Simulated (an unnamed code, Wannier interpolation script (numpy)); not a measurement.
# 2H PtS2 monolayer: intrinsic spin Hall effect, part 2 of 2

Aim: the intrinsic spin Hall conductivity of 2H PtS2 monolayer and its change with filling.

unnamed code; PBE, plane waves, spinors with spin–orbit coupling; Wannier interpolation.

So far. Step 5 (Topological invariants): The lowest 30 bands and the next ones touch, or come too close for this mesh to tell, so no index of the whole zone is read. Step 6 (The Wannier set): The run wrote the overlaps, projections and energies for the next step.

### 7. Berry-phase sums

Level of this step: Wannier interpolation of PBE plane-wave DFT on spinors with spin-orbit coupling, norm-conserving fully relativistic potentials; rigid bands, intrinsic parts (Wannier interpolation script (numpy)).

Now the model is summed over the zone. Several meshes show the convergence; the finer ones use the symmetry of the state to skip equivalent points.

A script picks the subspace from the projections, lowers the spread by a short descent, and takes spin and orbital operators from the orthonormalised projections. Pairs of states closer than 0.02 eV are damped in the spin and orbital sums (the key broadening serves the optics alone). Meshes are rounded to multiples of the Wannier mesh, and the results are averaged over the point group, which imposes its zeros and equalities. The tops of the windows are set anew from the energies on the Wannier mesh. The cell holds 16.1 Å along the normal, vacuum included. Logs give S/cm of that cell; tables and results give the sheet's conductance, and components with a current or field along the normal have no meaning.

The input, berry.in:

```
seed = w
model = projections
fermi_energy = 0.16164
temperature = 300
threads = 4
electrons = 22
meshes = 55 55 1  115 115 1  175 175 1
reduce_mesh = true
outer_window = -15.18 10.12
frozen_window = -15.18 3.07
subspace_iterations = 15
spread_steps = 150
start = atomic
broadening = 0.1
plane = -0.5 -0.5 -0.0  1 0 0  0 1 0
plane_points = 61
node_window = 0.2
node_mesh = 14
bands_file = bands.tsv
path = 0 0 0  0.5 -0 0  0.33333333 0.33333333 0  0 0 0
check_window = 1.5
```

Run with:

```sh
$ python berry.py berry.in
```

The log of the run:

```text
Wannier interpolation of Berry-phase quantities

 bands 54, functions 28, k-points 25 (5 5 1), neighbours 8
 states in the outer window: 42 to 44; frozen: 26 to 26
 subspace: Omega_I = 30.7436 A^2 after 15 iterations; least singular value of the projections 4.23e-01; spread descent 111 steps; share on the trial orbitals 0.9901
 total spread 36.5191 A^2
   n      centre (A)                     spread (A^2)
   1    0.0000    0.0159    8.0600     3.0806
   2    0.0000    0.0159    8.0600     3.0806
   3    0.0000    0.0025    8.0600     1.0142
   4    0.0000    0.0025    8.0600     1.0142
   5    0.0000   -0.0047    8.0600     1.0190
   6    0.0000   -0.0047    8.0600     1.0190
[...]
sums are averaged over 24 operations of the point group (12 with time reversal)
 Fermi level of the model for 22 electrons at 300 K: 0.1556 eV (-6 meV from the typed one)

 bands on the path within 1.5 eV of the Fermi level: miss against the run's own, r.m.s. 11.1 meV, largest 39 meV (642 levels)
 model ready after 3 s

 anomalous Hall conductivity at the Fermi level (S/cm)
   mesh            T = 0: yz          zx          xy    |  T: yz          zx          xy       seconds   points summed
   55   55    1          0.0         0.0         0.0  |         0.0         0.0         0.0       1.0      3025
  115  115    1          0.0         0.0         0.0  |         0.0         0.0         0.0       0.5      1400
  175  175    1          0.0         0.0         0.0  |         0.0         0.0         0.0       1.0      3000
 mesh 55 55 1: spin Hall z:xy x:yz y:zx      79.4     -19.5      -0.9; orbital     883.6    -324.3     239.9; Nernst   0.000   0.000   0.000
 mesh 115 115 1: spin Hall z:xy x:yz y:zx      78.5     -19.7      -0.7; orbital     887.0    -321.6     241.6; Nernst   0.000   0.000   0.000
 mesh 175 175 1: spin Hall z:xy x:yz y:zx      78.9     -19.8      -1.0; orbital     889.0    -322.2     240.5; Nernst   0.000   0.000   0.000
 largest part removed by the averaging on the shifted mesh 55 55 1 (noise of model and mesh): ahc 5, shc 3, ohc 6

 at the Fermi level, T = 300 K: states below 22.000, density of states 2.781 /eV a cell
[...]
plasma energies xx yy zz (eV):    2.293    2.293    0.000
[...]
spin Hall conductivity ((hbar/e) S/cm); rows current, columns field
   x         0.0        0.0        0.0
             0.0        0.0      -19.8
             0.0        1.0        0.0
   y         0.0        0.0       19.8
             0.0        0.0        0.0
            -1.0        0.0        0.0
   z         0.0       78.9        0.0
           -78.9        0.0        0.0
             0.0        0.0        0.0
 orbital (atom-centred) Hall conductivity ((hbar/e) S/cm); rows current, columns field
   x         0.0        0.0        0.0
             0.0        0.0     -322.2
             0.0     -240.5        0.0
   y         0.0        0.0      322.2
             0.0        0.0        0.0
           240.5        0.0        0.0
   z         0.0      889.0        0.0
          -889.0        0.0        0.0
             0.0        0.0        0.0
[...]
curvature map on 61 x 61 points: largest |Omega| x y z (A^2)        0.0        0.0       75.4

 touching points of neighbouring bands within 0.2 eV: 17 found (1 s; the search isn't exhaustive)
    k (fractional)              lower band  E-EF (eV)  Chern number
   0.0000   0.0000   0.0000       19       0.169 line or unresolved
  -0.2775   0.1497   0.0000       22      -0.180 line or unresolved
   0.1627  -0.2745   0.0000       22      -0.170 line or unresolved
   0.0723   0.1613   0.0000       22      -0.071 line or unresolved
   0.1582   0.0767   0.0000       22      -0.076 line or unresolved
  -0.1846   0.2238   0.0000       22      -0.045 line or unresolved
   0.2238  -0.1841   0.0000       22      -0.044 line or unresolved
  -0.2053   0.2051   0.0000       23      -0.015 line or unresolved
   0.2108  -0.2105   0.0000       23      -0.035 line or unresolved
   0.2233  -0.0380   0.0000       22      -0.043 line or unresolved
  -0.0406   0.2242   0.0000       22      -0.046 line or unresolved
   0.0000   0.2183   0.0000       21      -0.114 line or unresolved
  -0.1046  -0.1368   0.0000       22      -0.100 line or unresolved
  -0.2273   0.0283   0.0000       22      -0.056 line or unresolved
   0.0224  -0.2225   0.0000       22      -0.050 line or unresolved
  -0.1834   0.1835   0.0000       21      -0.074 line or unresolved
   0.1693  -0.1693   0.0000       21      -0.052 line or unresolved

 done after 7 s
```

Elapsed: 7.5 s, on 4 threads of Arm Neoverse V2, shared host; peak memory 0.14 GiB; 15 s of CPU time.

The model follows the run's bands within 1.5 eV of the Fermi energy to 11 meV r.m.s. and 39 meV at worst, inside the 50 and 400 meV that were set as limits.

Wannier model against the run's bands. Electronic bands along the path, in eV, zero at the Fermi level of the self-consistent run; # counts the bands kept:

```tsv
point	#13	#14	#15	#16	#17	#18	#19	#20
Γ	0.16	0.16	0.23	0.23	0.61	0.61	0.76	0.76
0.53 of the way	-0.91	-0.91	-0.42	-0.41	0.14	0.14	0.95	0.95
M	-2.12	-2.12	-1.56	-1.56	0.98	0.98	1.33	1.33
0.53 of the way	-2.65	-2.49	-1.37	-0.66	0.72	0.75	1.20	1.29
K	-3.02	-2.92	-1.22	-0.40	0.59	0.92	1.00	1.21
0.47 of the way	-1.38	-1.36	-0.77	-0.45	-0.07	0.04	1.07	1.27
Γ	0.16	0.16	0.23	0.23	0.61	0.61	0.76	0.76
```

The same for DFT:

```tsv
point	#13	#14	#15	#16	#17	#18	#19	#20
Γ	0.16	0.16	0.23	0.23	0.61	0.61	0.76	0.76
M	-2.13	-2.13	-1.57	-1.57	1.00	1.00	1.36	1.36
K	-3.02	-2.92	-1.19	-0.36	0.58	0.90	1.00	1.21
Γ	0.16	0.16	0.23	0.23	0.61	0.61	0.76	0.76
```

On the meshes from coarse to fine the spin Hall component z:xy at 300 K reads 0.330, 0.327 and 0.328 (hbar/e) e²/h. The last step changes it by under 1 %, so at the Fermi energy the sum has settled for this model.

T = 300 K, mesh [175, 175, 1]. Table of spin Hall conductivity, z:xy by shift of the Fermi energy, zero at the neutral filling:

```tsv
shift of the Fermi energy (eV)	spin Hall conductivity, z:xy ((hbar/e) e²/h)
-1.50	0.693
-1.40	0.553
-1.35	0.503
-1.25	0.434
-1.20	0.409
-1.10	0.357
-1.00	0.318
-0.95	0.304
-0.85	0.285
-0.75	0.276
-0.70	0.273
-0.60	0.27
-0.55	0.274
-0.45	0.31
-0.35	0.28
-0.30	0.254
-0.20	0.25
-0.10	0.195
-0.05	0.247
0.00	0.328
0.05	0.429
0.10	0.598
0.20	0.883
0.30	0.829
0.35	0.732
0.45	0.273
0.55	0.154
0.60	0.144
0.70	0.25
0.75	0.36
0.85	0.577
0.95	0.74
1.00	0.558
1.10	-0.232
1.20	0.212
1.25	0.405
1.35	0.262
1.40	0.083
1.50	-0.029
```

Sign(Ω) log10(1 + |Ω|/Å²), Ω along z of the filled states over k along [1.0, 0.0, 0.0] and k along [0.0, 1.0, 0.0].

Ten even steps from '0' (-1.31) to '9' (1.31), each cell a mean:
```
455555555555555444444444444444
444555444445555444444444444444
444444433334455444444444444444
444444433333344544444445554444
445555433333234555544444555444
455666653212223566655444444444
455666776200002677666544444444
445666779744335698766654444444
445566779745112568876665444444
444556779768544687797765544444
444445567747554557567665555544
554444433234244544252234455555
555554432202213554132022344555
555555433321134788452022334455
555555543332103466552022333455
555555554333223799997322333445
555555555443334677787643333445
555444555554444567666665444455
555544455555554556666665555555
555555555555555445566665555555
555555555555555444455555444555
555555555555555444444444444445
```
Columns: k along [1.0, 0.0, 0.0] from -0.5 to 0.5; rows upwards: k along [0.0, 1.0, 0.0] from -0.5 to 0.5.

### 8. A changed input

One choice of the model is changed to see whether the results hang on it: a long subspace iteration.

The input, berry.in:

```
seed = w
model = projections
fermi_energy = 0.16164
temperature = 300
threads = 4
electrons = 22
meshes = 55 55 1  115 115 1
reduce_mesh = true
outer_window = -15.18 10.12
frozen_window = -15.18 3.07
spread_steps = 150
start = atomic
broadening = 0.1
subspace_iterations = 120
bands_file = bands.tsv
path = 0 0 0  0.5 -0 0  0.33333333 0.33333333 0  0 0 0
check_window = 1.5
```

Run with:

```sh
$ python berry.py berry.in
```

The log of the run:

```text
Wannier interpolation of Berry-phase quantities

 bands 54, functions 28, k-points 25 (5 5 1), neighbours 8
 states in the outer window: 42 to 44; frozen: 26 to 26
 subspace: Omega_I = 30.7364 A^2 after 51 iterations; least singular value of the projections 4.22e-01; spread descent 150 steps; share on the trial orbitals 0.9895
 total spread 36.4791 A^2
   n      centre (A)                     spread (A^2)
   1    0.0000    0.0180    8.0600     3.0641
   2   -0.0001    0.0180    8.0600     3.0654
   3    0.0002    0.0026    8.0600     1.0159
   4   -0.0006    0.0025    8.0600     1.0160
   5   -0.0001   -0.0046    8.0600     1.0174
   6    0.0003   -0.0046    8.0600     1.0175
[...]
sums are averaged over 24 operations of the point group (12 with time reversal)
 Fermi level of the model for 22 electrons at 300 K: 0.1560 eV (-6 meV from the typed one)

 bands on the path within 1.5 eV of the Fermi level: miss against the run's own, r.m.s. 10.9 meV, largest 37 meV (642 levels)
 model ready after 4 s

 anomalous Hall conductivity at the Fermi level (S/cm)
   mesh            T = 0: yz          zx          xy    |  T: yz          zx          xy       seconds   points summed
   55   55    1          0.0         0.0         0.0  |         0.0         0.0         0.0       1.0      3025
  115  115    1          0.0         0.0         0.0  |         0.0         0.0         0.0       0.5      1400
 mesh 55 55 1: spin Hall z:xy x:yz y:zx      83.1     -19.7      -1.7; orbital     873.4    -317.8     254.0; Nernst   0.000   0.000   0.000
 mesh 115 115 1: spin Hall z:xy x:yz y:zx      81.7     -19.5      -1.4; orbital     872.9    -315.3     254.1; Nernst   0.000   0.000   0.000
 largest part removed by the averaging on the shifted mesh 55 55 1 (noise of model and mesh): ahc 1, shc 13, ohc 19

 at the Fermi level, T = 300 K: states below 22.001, density of states 2.758 /eV a cell
[...]
plasma energies xx yy zz (eV):    2.289    2.289    0.000
[...]
spin Hall conductivity ((hbar/e) S/cm); rows current, columns field
   x         0.0        0.0        0.0
             0.0        0.0      -19.5
             0.0        1.4        0.0
   y         0.0        0.0       19.5
             0.0        0.0        0.0
            -1.4        0.0        0.0
   z         0.0       81.7        0.0
           -81.7        0.0        0.0
             0.0        0.0        0.0
 orbital (atom-centred) Hall conductivity ((hbar/e) S/cm); rows current, columns field
   x         0.0        0.0        0.0
             0.0        0.0     -315.3
             0.0     -254.1        0.0
   y         0.0        0.0      315.3
             0.0        0.0        0.0
           254.1        0.0        0.0
   z         0.0      872.9        0.0
          -872.9        0.0        0.0
             0.0        0.0        0.0
[...]
done after 5 s
```

The job ended after 5.5 s (4 threads; peak memory 0.12 GiB).

This step gave:

```yaml
gauge_invariant_spread: 30.74 Å²
miss_along_the_path_near_the_fermi_energy_r_m_s: 0.01091 eV
miss_along_the_path_near_the_fermi_energy_largest: 0.03676 eV
total_spread: 36.48 Å²
```

On the same mesh the spin Hall value goes from 0.327 to 0.34 (hbar/e) e²/h, a change of 4.1 %, so on this mesh it hardly hangs on this choice.

### 9. A variant

One choice of the model is changed to see whether the results hang on it: no averaging over the point group.

The input, berry.in:

```
seed = w
model = projections
fermi_energy = 0.16164
temperature = 300
threads = 4
electrons = 22
meshes = 55 55 1
outer_window = -15.18 10.12
frozen_window = -15.18 3.07
subspace_iterations = 15
spread_steps = 150
start = atomic
broadening = 0.1
symmetrise = false
reduce_mesh = false
bands_file = bands.tsv
path = 0 0 0  0.5 -0 0  0.33333333 0.33333333 0  0 0 0
check_window = 1.5
```

Run with:

```sh
$ python berry.py berry.in
```

The log of the run:

```text
Wannier interpolation of Berry-phase quantities

 bands 54, functions 28, k-points 25 (5 5 1), neighbours 8
 states in the outer window: 42 to 44; frozen: 26 to 26
 subspace: Omega_I = 30.7436 A^2 after 15 iterations; least singular value of the projections 4.23e-01; spread descent 111 steps; share on the trial orbitals 0.9901
 total spread 36.5191 A^2
   n      centre (A)                     spread (A^2)
   1    0.0000    0.0159    8.0600     3.0806
   2    0.0000    0.0159    8.0600     3.0806
   3    0.0000    0.0025    8.0600     1.0142
   4    0.0000    0.0025    8.0600     1.0142
   5    0.0000   -0.0047    8.0600     1.0190
   6    0.0000   -0.0047    8.0600     1.0190
[...]
sums are averaged over 1 operations of the point group (0 with time reversal)
 Fermi level of the model for 22 electrons at 300 K: 0.1558 eV (-6 meV from the typed one)

 bands on the path within 1.5 eV of the Fermi level: miss against the run's own, r.m.s. 11.1 meV, largest 39 meV (642 levels)
 model ready after 3 s

 anomalous Hall conductivity at the Fermi level (S/cm)
   mesh            T = 0: yz          zx          xy    |  T: yz          zx          xy       seconds   points summed
   55   55    1          0.0         0.0        34.8  |         0.0         0.0        -3.9       1.0      3025
 mesh 55 55 1: spin Hall z:xy x:yz y:zx      83.0     -19.4      -0.6; orbital     888.6    -324.0     238.9; Nernst   0.000   0.000  -0.032
 largest part removed by the averaging on the shifted mesh 55 55 1 (noise of model and mesh): ahc 0, shc 0, ohc 0

 at the Fermi level, T = 300 K: states below 22.000, density of states 2.783 /eV a cell
 anomalous Nernst conductivity yz zx xy (A/(m K)):     0.000     0.000    -0.032
 plasma energies xx yy zz (eV):    2.298    2.301    0.000
[...]
spin Hall conductivity ((hbar/e) S/cm); rows current, columns field
   x         0.0        0.0       -0.2
             0.0        0.0      -19.4
             0.3        1.3        0.0
   y         0.0        0.0       19.7
             0.0        0.0        0.2
            -0.6       -0.1        0.0
   z         1.1       83.0        0.0
           -76.1       -0.8        0.0
             0.0        0.0        0.0
 orbital (atom-centred) Hall conductivity ((hbar/e) S/cm); rows current, columns field
   x         0.0        0.0        0.2
             0.0        0.0     -324.0
             0.8     -240.8        0.0
   y         0.0        0.0      323.9
             0.0        0.0        0.0
           238.9       -0.4        0.0
   z         1.4      888.6        0.0
          -879.1       -1.1        0.0
             0.0        0.0       -0.1
 Berry curvature dipole D_ab:   0.0000   0.0000   0.0320   0.0000   0.0000  -0.0567   0.0000   0.0000   0.0000

[...]
done after 4 s
```

Elapsed: 4.2 s, on 4 threads; peak memory 0.11 GiB.

Numbers from this step:

- gauge-invariant spread: 30.74 Å²
- miss along the path near the Fermi energy, r.m.s.: 0.01113 eV
- miss along the path near the Fermi energy, largest: 0.03867 eV
- total spread: 36.52 Å²

On the same mesh the spin Hall value goes from 0.330 to 0.345 (hbar/e) e²/h, a change of 4.4 %, so on this mesh it hardly hangs on this choice.

### 10. A check by hand

The log gives 78.9 (ħ/e) × S/cm for a cell 16.12 Å high. A sheet's conductance is that value times the height: 78.9 S/cm × 16.12×10⁻⁸ cm = 1.272×10⁻⁵ S. One quantum is e²/h = 3.874×10⁻⁵ S, so the sheet carries 0.328 (ħ/e) × e²/h, whatever the vacuum.

### 11. Results

| Item | Value |
| --- | --- |
| spin Hall conductivity z:xy (spin:current,field) at 300 K | 0.328 (hbar/e) e²/h |
| orbital Hall conductivity z:xy at 300 K, atom-centred L of all projected shells | 3.70 (hbar/e) e²/h |
| Wannier functions | 28, miss along the path 11 meV r.m.s. near the Fermi energy |

**Reading.** The spin Hall conductivity z:xy is 0.328 (hbar/e) e²/h. Within ±1.0 eV this spin Hall component is largest in size, about 0.88, with the Fermi energy shifted by 0.20 eV; away from zero shift the mesh wasn't checked. The curvature on the map reaches about 75 Å². Only the intrinsic part is computed; wherever there are carriers, scattering adds side-jump and skew parts of either sign.

[Logs and program files are shortened in this print: banners, set-up blocks, solver, clock and traceback lines can be left out without a mark of their own.]

[Logs are printed without paths, hosts, clocks, repeated set-up lines and the standing remarks that a program may print on its own settings, such as how far it seeks lower states.]

[Hosts, paths, dates, database ids (printed as entryN), source tags and the programs' standing remarks are cut or masked in the printed files.]

[Where a cell is said to come from a database of computed structures, the database is the Materials Project.]

[Lattice constants of own cells that a recipe calls measured were typed without a cited source.]
